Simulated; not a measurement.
Below: the electronic bands of bismuthene, 3 layers.

Computed with an electronic-structure code: plane-wave DFT, PBE, built-in PAW. Run with cutoff 420 eV, 12×12×1 k-mesh, smearing width 0.05 eV, surface bismuthene, 3 layers. The program's warnings: xc potential rough in thin density. The slab has an inversion centre, so with spin-orbit coupling every level stays doubly degenerate, and a Rashba splitting of one face can't be read off as a split pair. The in-plane lattice is held at a typed value, so part of the relaxation answers the strain against the functional's own lattice constant. Image-potential states are missing at this level, since the potential falls off too fast in the vacuum.

Shares of the projected weight; 6 atomic layers. Electronic bands along the path, in eV, zero at the Fermi level:

```csv
point,band 42,band 43,band 44,band 45,band 46,band 47,band 48,band 49
Γ,-0.61,-0.42,-0.41,-0.41,-0.19,1.33,1.33,1.43
halfway,-1.62,-1.48,-1.02,-0.78,0.34,0.82,1.68,1.89
M,-2.30,-2.05,-1.53,-1.29,0.27,0.61,1.56,1.58
halfway,-2.46,-2.44,-1.54,-1.43,0.44,1.04,1.22,1.96
K,-2.92,-1.99,-1.99,-1.93,0.79,0.79,0.91,2.48
halfway,-2.15,-1.49,-1.17,-0.58,0.64,1.18,1.44,1.92
Γ,-0.61,-0.42,-0.41,-0.41,-0.19,1.33,1.33,1.43
```

Of the projections kept (top two layers, bottom two layers, interior), the largest for each band there; the rest of the weight can lie on other orbitals:

```csv
point,band 42,band 43,band 44,band 45,band 46,band 47,band 48,band 49
Γ,top two layers 0.49,top two layers 0.43,top two layers 0.35,top two layers 0.35,top two layers 0.40,interior 0.54,interior 0.54,interior 0.40
M,top two layers 0.41,top two layers 0.49,interior 0.38,interior 0.34,top two layers 0.34,interior 0.40,interior 0.48,top two layers 0.43
K,top two layers 0.45,bottom two layers 0.45,top two layers 0.45,top two layers 0.39,bottom two layers 0.55,top two layers 0.55,interior 0.46,top two layers 0.58
Γ,top two layers 0.49,top two layers 0.43,top two layers 0.35,top two layers 0.35,top two layers 0.40,interior 0.54,interior 0.54,interior 0.40
```

What are the main numbers here, and why do they look so?

An even count of 90 valence electrons could fill 45 bands, but bands overlap in energy here, so the system is a metal. Of the bands kept, 2 cross the Fermi level on this path.

Measured cost of this study's runs, whether or not they are used above (Bi, 6 atoms, k-mesh 12×12×1, cutoff 420 eV), all on 4 threads of Arm Neoverse V2, shared host:

| run | level | runs | wall time |
| --- | --- | --- | --- |
| relaxation of atoms | PBE-D3(BJ) | 1 | 76 s |
| SCF, bands and DOS | PBE | 1 | 83 s |
| SCF and bands | PBE, spin-orbit | 2 | 6.6 to 8.2 min each |
| SCF, bands and DOS (altered settings) | PBE | 1 | 80 s |

[Logs are printed without paths, hosts, clocks, repeated set-up lines and the standing remarks that a program may print on its own settings, such as how far it seeks lower states.]

[Hosts, paths, dates, database ids (printed as entryN), source tags and the programs' standing remarks are cut or masked in the printed files.]

[Maps of the electrostatic potential energy from the program leave out the sawtooth potential of an applied field or a dipole correction, so their vacuum need not be flat; planar profiles and work functions include it.]
